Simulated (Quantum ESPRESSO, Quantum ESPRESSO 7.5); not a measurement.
# ZnSe, zinc blende or diamond type, strained in the (001) plane, stepped through biaxial strain in the plane

Aim: how the results for ZnSe, zinc blende or diamond type, strained in the (001) plane change with biaxial strain in the plane.

Calculated with Quantum ESPRESSO 7.5; plane-wave DFT, PBE, GBRV ultrasoft pseudopotentials.

Report form: the programs' logs are mostly left out.

## 1. The starting structure

It takes space group F-43m (No. 216, cubic). The conventional cell has a = 5.740 Å, b = 5.740 Å, c = 5.740 Å, α = 90.00°, β = 90.00°, γ = 90.00°. Zn has 4 Se at 2.49 Å nearest. Se has 4 Zn at 2.49 Å nearest. Farther neighbours and most contacts between anions are not listed.

Coordinates:

```cif
data_structure
_symmetry_space_group_name_H-M 'F-43m'
_symmetry_Int_Tables_number 216
_cell_length_a 5.7400
_cell_length_b 5.7400
_cell_length_c 5.7400
_cell_angle_alpha 90.000
_cell_angle_beta 90.000
_cell_angle_gamma 90.000
_cell_volume 189.12
loop_
_atom_site_label
_atom_site_type_symbol
_atom_site_symmetry_multiplicity
_atom_site_Wyckoff_symbol
_atom_site_fract_x
_atom_site_fract_y
_atom_site_fract_z
_atom_site_occupancy
Zn1 Zn 4 a 0.00000 0.00000 0.00000 1
Se1 Se 4 c 0.75000 0.75000 0.25000 1
```

Set-up: The cubic cell is relaxed first; each member is held at its strain in the plane while the axis along [001] relaxes. pwcond (ikind = 0) gives the complex bands along [001] at three points across. Fixed occupations.

Members -2, -1, 0, 1 and 2 took the same steps and show in the table alone.

## 2. Relaxing cell and ions of the reference

The bulk crystal is relaxed in cell and atoms; the members are built on its lattice constants.

ref.vc.in reads:

```
&control
  prefix = 'ref.vc'
  outdir = './out'
  pseudo_dir = './pseudo'
  nstep = 40
  forc_conv_thr = 0.001
  calculation = 'vc-relax'
/
&system
  ibrav = 0
  nat = 4
  ntyp = 2
  ecutwfc = 50
  ecutrho = 250
  occupations = 'fixed'
/
&electrons
  conv_thr = 1e-10
  mixing_beta = 0.6
  electron_maxstep = 120
/
&ions
/
&cell
  press_conv_thr = 0.2
/
ATOMIC_SPECIES
  Zn  65.3800  zn_pbe_v1.uspp.F.UPF
  Se  78.9710  se_pbe_v1.uspp.F.UPF
CELL_PARAMETERS angstrom
  4.05879292401078 0.00000000000000 0.00000000000000
  0.00000000000000 4.05879292401078 0.00000000000000
  0.00000000000000 0.00000000000000 5.74000000000000
ATOMIC_POSITIONS crystal
  Zn  0.000000000000 0.000000000000 0.000000000000
  Se  0.500000000000 0.000000000000 0.250000000000
  Zn  0.500000000000 0.500000000000 0.500000000000
  Se  0.000000000000 0.500000000000 0.750000000000
K_POINTS automatic
  6 6 6 0 0 0
```

Run with:

```console
> OMP_NUM_THREADS=1 mpirun -n 4 pw.x -nk 4 -in ref.vc.in > ref.vc.out
```

It took 3 min on 4 MPI ranks of Arm Neoverse N1, shared host; peak memory 0.48 GiB; 12 min of CPU time.

Relaxation path:

| step | energy less that of the first step (eV) | largest force (eV/Å) | volume (Å³) |
| --- | --- | --- | --- |
| 1 | 0.0000 | 0.0000 | 94.56 |
| 2 | -0.0003 | 0.0000 | 94.39 |
| 3 | -0.0006 | 0.0000 | 94.13 |
| 4 | -0.0007 | 0.0000 | 93.96 |
| 5 | 0.0003 | 0.0000 | 93.96 |

| cell as run | before | after | change |
| --- | --- | --- | --- |
| a (Å) | 4.059 | 4.051 | -0.2 % |
| b (Å) | 4.059 | 4.051 | -0.2 % |
| c (Å) | 5.740 | 5.726 | -0.2 % |
| volume (Å³/atom) | 23.64 | 23.49 | -0.6 % |

The relaxed structure:

```xyz
4
Lattice="4.0507 0.0000 0.0000 0.0000 4.0507 0.0000 0.0000 0.0000 5.7264" Properties=species:S:1:pos:R:3 pbc="T T T"
Zn    0.0000    0.0000    0.0000
Se    2.0253    0.0000    1.4316
Zn    2.0253    2.0253    2.8632
Se    0.0000    2.0253    4.2948
```

 The last row is no step: it is a fresh SCF in the final cell with a new plane-wave basis, +1 meV from the row before.

Read from the output:

* free energy: -13748.8481 eV
* valence top, on the run's zero: 5.942 eV

## 3. Relaxing cell and ions, -4 %

What the set-up leaves free in this member is relaxed.

m0.relax.in reads:

```
&control
  prefix = 'm0.relax'
  outdir = './out'
  pseudo_dir = './pseudo'
  nstep = 40
  forc_conv_thr = 0.001
  calculation = 'vc-relax'
/
&system
  ibrav = 0
  nat = 4
  ntyp = 2
  ecutwfc = 50
  ecutrho = 250
  occupations = 'fixed'
/
&electrons
  conv_thr = 1e-10
  mixing_beta = 0.6
  electron_maxstep = 120
/
&ions
/
&cell
  cell_dofree = 'z'
  press_conv_thr = 0.3
/
ATOMIC_SPECIES
  Zn  65.3800  zn_pbe_v1.uspp.F.UPF
  Se  78.9710  se_pbe_v1.uspp.F.UPF
CELL_PARAMETERS angstrom
  3.88863570912000 0.00000000000000 0.00000000000000
  0.00000000000000 3.88863570912000 0.00000000000000
  0.00000000000000 0.00000000000000 5.72636644600000
ATOMIC_POSITIONS crystal
  Zn  0.000000000000 0.000000000000 0.000000000000
  Se  0.500000000000 0.000000000000 0.249999998100
  Zn  0.500000000000 0.500000000000 0.500000000000
  Se  0.000000000000 0.500000000000 0.750000001900
K_POINTS automatic
  6 6 6 0 0 0
```

Run with:

```console
> OMP_NUM_THREADS=1 mpirun -n 4 pw.x -nk 4 -in m0.relax.in > m0.relax.out
```

The job ended after 3.8 min (4 MPI ranks; peak memory 0.46 GiB; 15 min of CPU time).

The steps of the relaxation:

| step | energy less that of the first step (eV) | largest force (eV/Å) | volume (Å³) |
| --- | --- | --- | --- |
| 1 | 0.0000 | 0.0000 | 86.59 |
| 2 | -0.0178 | 0.0000 | 87.27 |
| 3 | -0.0376 | 0.0000 | 88.29 |
| 4 | -0.0524 | 0.0000 | 89.83 |
| 5 | -0.0536 | 0.0000 | 90.37 |
| 6 | -0.0613 | 0.0000 | 90.37 |

| conventional cell, symmetrised | before | after | change |
| --- | --- | --- | --- |
| a (Å) | 3.889 | 3.889 | -0.0 % |
| b (Å) | 3.889 | 3.889 | -0.0 % |
| c (Å) | 5.726 | 5.976 | +4.4 % |
| volume (Å³/atom) | 21.65 | 22.59 | +4.4 % |

The relaxed structure:

```xyz
4
Lattice="3.8886 0.0000 0.0000 0.0000 3.8886 0.0000 0.0000 0.0000 5.9762" Properties=species:S:1:pos:R:3 pbc="T T T"
Zn    0.0000    0.0000    0.0000
Se    1.9443    0.0000    1.4941
Zn    1.9443    1.9443    2.9881
Se    0.0000    1.9443    4.4822
```

 The last row is no step: it is a fresh SCF in the final cell with a new plane-wave basis, -8 meV from the row before.

This step gave:

| Item | Value |
| --- | --- |
| free energy | -13748.7653 eV |
| valence top, on the run's zero | 6.566 eV |

## 4. SCF with pw.x, -4 %

The self-consistent run of this member.

m0.scf.in reads:

```
&control
  prefix = 'm0.scf'
  outdir = './out'
  pseudo_dir = './pseudo'
  calculation = 'scf'
  tprnfor = .true.
/
&system
  ibrav = 0
  nat = 4
  ntyp = 2
  ecutwfc = 40
  ecutrho = 200
  occupations = 'fixed'
  nbnd = 30
/
&electrons
  conv_thr = 1e-09
  mixing_beta = 0.6
  electron_maxstep = 120
/
ATOMIC_SPECIES
  Zn  65.3800  zn_pbe_v1.uspp.F.UPF
  Se  78.9710  se_pbe_v1.uspp.F.UPF
CELL_PARAMETERS angstrom
  3.88863570900000 0.00000000000000 0.00000000000000
  0.00000000000000 3.88863570900000 0.00000000000000
  0.00000000000000 0.00000000000000 5.97623401100000
ATOMIC_POSITIONS crystal
  Zn  0.000000000000 0.000000000000 0.000000000000
  Se  0.500000000000 0.000000000000 0.249999995800
  Zn  0.500000000000 0.500000000000 0.500000000000
  Se  0.000000000000 0.500000000000 0.750000004200
K_POINTS automatic
  6 6 6 0 0 0
```

Run with:

```console
> OMP_NUM_THREADS=1 mpirun -n 4 pw.x -nk 4 -in m0.scf.in > m0.scf.out
```

Run time: 31 s. Hardware: 4 MPI ranks; peak memory 0.38 GiB; 2.1 min of CPU time.

Read from the output:

- free energy: -13748.7237 eV
- valence top, on the run's zero: 6.567 eV
- conduction bottom, on the run's zero: 7.727 eV
- gap by band count: 1.160 eV

## 5. Complex band structure, -4 %

pwcond with ikind = 0 solves for the decaying states at each energy.

m0.cbs.in reads:

```
&inputcond
  outdir = './out'
  prefixl = 'm0.scf'
  band_file = 'm0.cbs'
  ikind = 0
  ewind = 4.0
  epsproj = 1e-05
  nz1 = 7
  energy0 = 3.5
  denergy = -0.1
/
3
  0.00000000 0.00000000 1.00000000
  0.50000000 0.00000000 1.00000000
  0.50000000 0.50000000 1.00000000
46
```

Run with:

```console
> OMP_NUM_THREADS=1 mpirun -n 4 pwcond.x -in m0.cbs.in > m0.cbs.out
```

Run time: 4.6 min. Hardware: 4 MPI ranks; peak memory 0.29 GiB.

K across = (0, 0) in the cell's reciprocal vectors; values within 0.0025 1/Å of each other count once, columns are sorted by size at each energy, a dash where no further value was kept. Im kz of the slowest decaying states against energy, zero at the highest filled level of the SCF mesh:

| energy (eV) | decay 1 (Å⁻¹) | decay 2 (Å⁻¹) | decay 3 (Å⁻¹) |
| --- | --- | --- | --- |
| -1.00 | 1.17 | 1.58 | 1.65 |
| -0.80 | 1.13 | 1.57 | 1.68 |
| -0.60 | 1.10 | 1.56 | 1.71 |
| -0.40 | 1.04 | 1.09 | 1.55 |
| -0.10 | 0.077 | 0.965 | 1.06 |
| 0.00 | 0.008 | 0.087 | 0.944 |
| 0.10 | 0.093 | 0.122 | 0.924 |
| 0.30 | 0.1 | 0.205 | 0.885 |
| 0.50 | 0.1 | 0.255 | 0.848 |
| 0.70 | 0.092 | 0.292 | 0.812 |
| 0.90 | 0.075 | 0.321 | 0.775 |
| 1.10 | 0.039 | 0.343 | 0.738 |
| 1.40 | 0.368 | 0.681 | 0.835 |
| 1.60 | 0.38 | 0.641 | 0.8 |
| 1.80 | 0.389 | 0.599 | 0.764 |
| 2.00 | 0.396 | 0.553 | 0.726 |
| 2.20 | 0.4 | 0.504 | 0.687 |
| 2.40 | 0.403 | 0.449 | 0.646 |
| 2.60 | 0.385 | 0.403 | 0.602 |
| 2.90 | 0.259 | 0.4 | 0.531 |
| 3.10 | 0.109 | 0.395 | 0.478 |
| 3.30 | 0.389 | 0.416 | 1.34 |
| 3.50 | 0.342 | 0.381 | 1.32 |

K across = (1/2, 0) in the cell's reciprocal vectors; values within 0.0025 1/Å of each other count once, columns are sorted by size at each energy, a dash where no further value was kept. Im kz of the slowest decaying states against energy, zero at the highest filled level of the SCF mesh:

| energy (eV) | decay 1 (Å⁻¹) | decay 2 (Å⁻¹) | decay 3 (Å⁻¹) |
| --- | --- | --- | --- |
| -1.00 | 0.121 | 0.645 | 1.43 |
| -0.80 | 0.157 | 0.376 | 1.38 |
| -0.60 | 0.181 | 0.511 | 1.34 |
| -0.40 | 0.199 | 0.642 | 1.31 |
| -0.10 | 0.216 | 0.723 | 1.26 |
| 0.00 | 0.22 | 0.739 | 1.24 |
| 0.10 | 0.224 | 0.751 | 1.23 |
| 0.30 | 0.228 | 0.77 | 1.20 |
| 0.50 | 0.229 | 0.782 | 1.17 |
| 0.70 | 0.228 | 0.79 | 1.14 |
| 0.90 | 0.223 | 0.794 | 1.11 |
| 1.10 | 0.216 | 0.795 | 1.08 |
| 1.40 | 0.199 | 0.792 | 1.04 |
| 1.60 | 0.183 | 0.789 | 1.01 |
| 1.80 | 0.162 | 0.783 | 0.985 |
| 2.00 | 0.133 | 0.776 | 0.957 |
| 2.20 | 0.089 | 0.768 | 0.928 |
| 2.40 | 0.758 | 0.9 | 1.87 |
| 2.60 | 0.748 | 0.871 | 1.85 |
| 2.90 | 0.73 | 0.826 | 1.83 |
| 3.10 | 0.716 | 0.795 | 1.81 |
| 3.30 | 0.702 | 0.763 | 1.79 |
| 3.50 | 0.686 | 0.73 | 1.78 |

K across = (1/2, 1/2) in the cell's reciprocal vectors; values within 0.0025 1/Å of each other count once, columns are sorted by size at each energy, a dash where no further value was kept. Table of Im kz of the slowest decaying states by energy, zero at the highest filled level of the SCF mesh:

| energy (eV) | decay 1 (Å⁻¹) | decay 2 (Å⁻¹) | decay 3 (Å⁻¹) |
| --- | --- | --- | --- |
| -1.00 | 0.38 | 0.393 | 1.79 |
| -0.80 | 0.386 | 0.399 | 1.79 |
| -0.70 | 0.388 | 0.401 | 1.78 |
| -0.50 | 0.39 | 0.404 | 1.78 |
| -0.40 | 0.39 | 0.405 | 1.78 |
| -0.20 | 0.388 | 0.404 | 1.77 |
| -0.10 | 0.386 | 0.403 | 1.77 |
| 0.00 | 0.384 | 0.402 | 1.77 |
| 0.10 | 0.382 | 0.4 | 1.77 |
| 0.20 | 0.378 | 0.398 | 1.76 |
| 0.40 | 0.371 | 0.393 | 1.76 |
| 0.60 | 0.362 | 0.385 | 1.75 |
| 0.70 | 0.356 | 0.381 | 1.75 |
| 0.90 | 0.344 | 0.372 | 1.74 |
| 1.00 | 0.337 | 0.367 | 1.74 |
| 1.20 | 0.322 | 0.355 | 1.73 |
| 1.30 | 0.314 | 0.348 | 1.73 |
| 1.50 | 0.295 | 0.333 | 1.72 |
| 1.60 | 0.285 | 0.325 | 1.72 |
| 1.80 | 0.262 | 0.307 | 1.71 |
| 1.90 | 0.249 | 0.297 | 1.71 |
| 2.10 | 0.22 | 0.275 | 1.7 |
| 2.30 | 0.184 | 0.249 | 1.69 |
| 2.40 | 0.163 | 0.235 | 1.69 |
| 2.60 | 0.105 | 0.201 | 1.68 |
| 2.70 | 0.054 | 0.181 | 1.68 |
| 2.90 | 0.131 | 1.67 | 1.88 |
| 3.00 | 0.094 | 1.66 | 1.87 |
| 3.20 | 1.65 | 1.86 | 1.94 |
| 3.30 | 1.65 | 1.85 | 1.92 |
| 3.50 | 1.64 | 1.84 | 1.89 |

## 6. Variable-cell relaxation, -3 %

m1.relax.in reads:

```
&control
  prefix = 'm1.relax'
  outdir = './out'
  pseudo_dir = './pseudo'
  nstep = 40
  forc_conv_thr = 0.001
  calculation = 'vc-relax'
/
&system
  ibrav = 0
  nat = 4
  ntyp = 2
  ecutwfc = 50
  ecutrho = 250
  occupations = 'fixed'
/
&electrons
  conv_thr = 1e-10
  mixing_beta = 0.6
  electron_maxstep = 120
/
&ions
/
&cell
  cell_dofree = 'z'
  press_conv_thr = 0.3
/
ATOMIC_SPECIES
  Zn  65.3800  zn_pbe_v1.uspp.F.UPF
  Se  78.9710  se_pbe_v1.uspp.F.UPF
CELL_PARAMETERS angstrom
  3.92914233109000 0.00000000000000 0.00000000000000
  0.00000000000000 3.92914233109000 0.00000000000000
  0.00000000000000 0.00000000000000 5.72636644600000
ATOMIC_POSITIONS crystal
  Zn  0.000000000000 0.000000000000 0.000000000000
  Se  0.500000000000 0.000000000000 0.249999998100
  Zn  0.500000000000 0.500000000000 0.500000000000
  Se  0.000000000000 0.500000000000 0.750000001900
K_POINTS automatic
  6 6 6 0 0 0
```

Run with:

```console
> OMP_NUM_THREADS=1 mpirun -n 4 pw.x -nk 4 -in m1.relax.in > m1.relax.out
```

It took 3.8 min on 4 MPI ranks; peak memory 0.46 GiB; 15 min of CPU time.

Relaxation path:

| step | energy less that of the first step (eV) | largest force (eV/Å) | volume (Å³) |
| --- | --- | --- | --- |
| 1 | 0.0000 | 0.0000 | 88.40 |
| 2 | -0.0091 | 0.0000 | 88.90 |
| 3 | -0.0195 | 0.0000 | 89.63 |
| 4 | -0.0280 | 0.0000 | 90.73 |
| 5 | -0.0291 | 0.0000 | 91.30 |
| 6 | -0.0347 | 0.0000 | 91.30 |

| conventional cell, symmetrised | before | after | change |
| --- | --- | --- | --- |
| a (Å) | 3.929 | 3.929 | -0.0 % |
| b (Å) | 3.929 | 3.929 | -0.0 % |
| c (Å) | 5.726 | 5.914 | +3.3 % |
| volume (Å³/atom) | 22.10 | 22.82 | +3.3 % |

 The last row is no step: it is a fresh SCF in the final cell with a new plane-wave basis, -6 meV from the row before.

Read from the output:

* free energy: -13748.8011 eV
* valence top, on the run's zero: 6.399 eV

## 7. Ground state, -3 %

m1.scf.in reads:

```
&control
  prefix = 'm1.scf'
  outdir = './out'
  pseudo_dir = './pseudo'
  calculation = 'scf'
  tprnfor = .true.
/
&system
  ibrav = 0
  nat = 4
  ntyp = 2
  ecutwfc = 40
  ecutrho = 200
  occupations = 'fixed'
  nbnd = 30
/
&electrons
  conv_thr = 1e-09
  mixing_beta = 0.6
  electron_maxstep = 120
/
ATOMIC_SPECIES
  Zn  65.3800  zn_pbe_v1.uspp.F.UPF
  Se  78.9710  se_pbe_v1.uspp.F.UPF
CELL_PARAMETERS angstrom
  3.92914233100000 0.00000000000000 0.00000000000000
  0.00000000000000 3.92914233100000 0.00000000000000
  0.00000000000000 0.00000000000000 5.91362641600000
ATOMIC_POSITIONS crystal
  Zn  0.000000000000 0.000000000000 0.000000000000
  Se  0.500000000000 0.000000000000 0.250000002100
  Zn  0.500000000000 0.500000000000 0.500000000000
  Se  0.000000000000 0.500000000000 0.749999997900
K_POINTS automatic
  6 6 6 0 0 0
```

Run with:

```console
> OMP_NUM_THREADS=1 mpirun -n 4 pw.x -nk 4 -in m1.scf.in > m1.scf.out
```

Run time: 31 s. Hardware: 4 MPI ranks; peak memory 0.38 GiB.

Read from the output:

- free energy: -13748.7597 eV
- valence top, on the run's zero: 6.400 eV
- conduction bottom, on the run's zero: 7.567 eV
- gap by band count: 1.167 eV

## 8. Complex band structure, -3 %

m1.cbs.in, as its differences from the input of step 5:

```diff
@@ -2,4 +2,4 @@
   outdir = './out'
-  prefixl = 'm0.scf'
-  band_file = 'm0.cbs'
+  prefixl = 'm1.scf'
+  band_file = 'm1.cbs'
   ikind = 0
```

Run with:

```console
> OMP_NUM_THREADS=1 mpirun -n 4 pwcond.x -in m1.cbs.in > m1.cbs.out
```

The job ended after 7.2 min (4 MPI ranks; peak memory 0.32 GiB).

The run finished, but its numbers are not taken as the system's. The fault: open channels inside the gap, a failure of the reduced basis.

## 9. Variable-cell relaxation, 3 %

m7.relax.in reads:

```
&control
  prefix = 'm7.relax'
  outdir = './out'
  pseudo_dir = './pseudo'
  nstep = 40
  forc_conv_thr = 0.001
  calculation = 'vc-relax'
/
&system
  ibrav = 0
  nat = 4
  ntyp = 2
  ecutwfc = 50
  ecutrho = 250
  occupations = 'fixed'
/
&electrons
  conv_thr = 1e-10
  mixing_beta = 0.6
  electron_maxstep = 120
/
&ions
/
&cell
  cell_dofree = 'z'
  press_conv_thr = 0.3
/
ATOMIC_SPECIES
  Zn  65.3800  zn_pbe_v1.uspp.F.UPF
  Se  78.9710  se_pbe_v1.uspp.F.UPF
CELL_PARAMETERS angstrom
  4.17218206291000 0.00000000000000 0.00000000000000
  0.00000000000000 4.17218206291000 0.00000000000000
  0.00000000000000 0.00000000000000 5.72636644600000
ATOMIC_POSITIONS crystal
  Zn  0.000000000000 0.000000000000 0.000000000000
  Se  0.500000000000 0.000000000000 0.249999998100
  Zn  0.500000000000 0.500000000000 0.500000000000
  Se  0.000000000000 0.500000000000 0.750000001900
K_POINTS automatic
  6 6 6 0 0 0
```

Run with:

```console
> OMP_NUM_THREADS=1 mpirun -n 4 pw.x -nk 4 -in m7.relax.in > m7.relax.out
```

Wall time 4.8 min (4 MPI ranks); peak memory 0.48 GiB; 19 min of CPU time.

The steps of the relaxation:

| step | energy less that of the first step (eV) | largest force (eV/Å) | volume (Å³) |
| --- | --- | --- | --- |
| 1 | 0.0000 | 0.0000 | 99.68 |
| 2 | -0.0055 | 0.0000 | 99.28 |
| 3 | -0.0108 | 0.0000 | 98.84 |
| 4 | -0.0173 | 0.0000 | 98.18 |
| 5 | -0.0235 | 0.0000 | 97.20 |
| 6 | -0.0254 | 0.0000 | 96.24 |
| 7 | -0.0254 | 0.0000 | 96.27 |
| 8 | -0.0208 | 0.0000 | 96.27 |

| conventional cell, symmetrised | before | after | change |
| --- | --- | --- | --- |
| a (Å) | 4.172 | 4.172 | +0.0 % |
| b (Å) | 4.172 | 4.172 | +0.0 % |
| c (Å) | 5.726 | 5.530 | -3.4 % |
| volume (Å³/atom) | 24.92 | 24.07 | -3.4 % |

 The last row is no step: it is a fresh SCF in the final cell with a new plane-wave basis, +5 meV from the row before.

This step gave:

- free energy: -13748.8161 eV
- valence top, on the run's zero: 5.763 eV

## 10. Self-consistent run, 3 %

m7.scf.in reads:

```
&control
  prefix = 'm7.scf'
  outdir = './out'
  pseudo_dir = './pseudo'
  calculation = 'scf'
  tprnfor = .true.
/
&system
  ibrav = 0
  nat = 4
  ntyp = 2
  ecutwfc = 40
  ecutrho = 200
  occupations = 'fixed'
  nbnd = 30
/
&electrons
  conv_thr = 1e-09
  mixing_beta = 0.6
  electron_maxstep = 120
/
ATOMIC_SPECIES
  Zn  65.3800  zn_pbe_v1.uspp.F.UPF
  Se  78.9710  se_pbe_v1.uspp.F.UPF
CELL_PARAMETERS angstrom
  4.17218206300000 0.00000000000000 0.00000000000000
  0.00000000000000 4.17218206300000 0.00000000000000
  0.00000000000000 0.00000000000000 5.53033808000000
ATOMIC_POSITIONS crystal
  Zn  0.000000000000 0.000000000000 0.000000000000
  Se  0.500000000000 0.000000000000 0.250000003500
  Zn  0.500000000000 0.500000000000 0.500000000000
  Se  0.000000000000 0.500000000000 0.749999996500
K_POINTS automatic
  6 6 6 0 0 0
```

Run with:

```console
> OMP_NUM_THREADS=1 mpirun -n 4 pw.x -nk 4 -in m7.scf.in > m7.scf.out
```

Run time: 26 s. Hardware: 4 MPI ranks; peak memory 0.38 GiB; 1.7 min of CPU time.

Numbers from this step:

```
free energy                          : -13748.7747 eV
valence top, on the run's zero       : 5.764 eV
conduction bottom, on the run's zero : 6.679 eV
gap by band count                    : 0.9159 eV
```

## 11. Complex band structure, 3 %

m7.cbs.in, as its differences from the input of step 8:

```diff
@@ -2,4 +2,4 @@
   outdir = './out'
-  prefixl = 'm1.scf'
-  band_file = 'm1.cbs'
+  prefixl = 'm7.scf'
+  band_file = 'm7.cbs'
   ikind = 0
```

Run with:

```console
> OMP_NUM_THREADS=1 mpirun -n 4 pwcond.x -in m7.cbs.in > m7.cbs.out
```

Elapsed: 11 min, on 4 MPI ranks; peak memory 0.37 GiB.

K across = (0, 0) in the cell's reciprocal vectors; values within 0.0025 1/Å of each other count once, columns are sorted by size at each energy, a dash where no further value was kept. Im kz of the slowest decaying states against energy, zero at the highest filled level of the SCF mesh:

| energy (eV) | decay 1 (Å⁻¹) | decay 2 (Å⁻¹) | decay 3 (Å⁻¹) |
| --- | --- | --- | --- |
| -1.00 | 0.899 | 1.01 | 1.42 |
| -0.80 | 0.876 | 0.977 | 1.41 |
| -0.60 | 0.854 | 0.939 | 1.40 |
| -0.40 | 0.836 | 0.899 | 1.39 |
| -0.10 | 0.13 | 0.823 | 1.37 |
| 0.00 | 0.007 | 0.181 | 0.809 |
| 0.10 | 0.044 | 0.219 | 0.793 |
| 0.30 | 0.066 | 0.274 | 0.763 |
| 0.50 | 0.069 | 0.315 | 0.732 |
| 0.70 | 0.059 | 0.347 | 0.699 |
| 0.90 | 0.018 | 0.372 | 0.666 |
| 1.10 | 0.393 | 0.631 | 1.29 |
| 1.40 | 0.416 | 0.575 | 1.27 |
| 1.60 | 0.428 | 0.534 | 1.26 |
| 1.80 | 0.437 | 0.489 | 1.24 |
| 2.00 | 0.441 | 0.444 | 1.23 |
| 2.20 | 0.385 | 0.448 | 1.21 |
| 2.40 | 0.319 | 0.451 | 1.20 |
| 2.60 | 0.232 | 0.451 | 1.18 |
| 2.90 | 0.048 | 0.448 | 1.16 |
| 3.10 | 0.444 | 1.14 | 1.69 |
| 3.30 | 0.438 | 1.13 | 1.66 |
| 3.50 | 0.054 | 0.43 | 1.11 |

[end of part 1 of 2]

[Logs are printed without paths, hosts, clocks, repeated set-up lines and the standing remarks that a program may print on its own settings, such as how far it seeks lower states.]

[Hosts, paths, dates, database ids (printed as entryN), source tags and the programs' standing remarks are cut or masked in the printed files.]

[Maps of the electrostatic potential energy from the unnamed code leave out the sawtooth potential of an applied field or a dipole correction, so their vacuum need not be flat; planar profiles and work functions include it.]
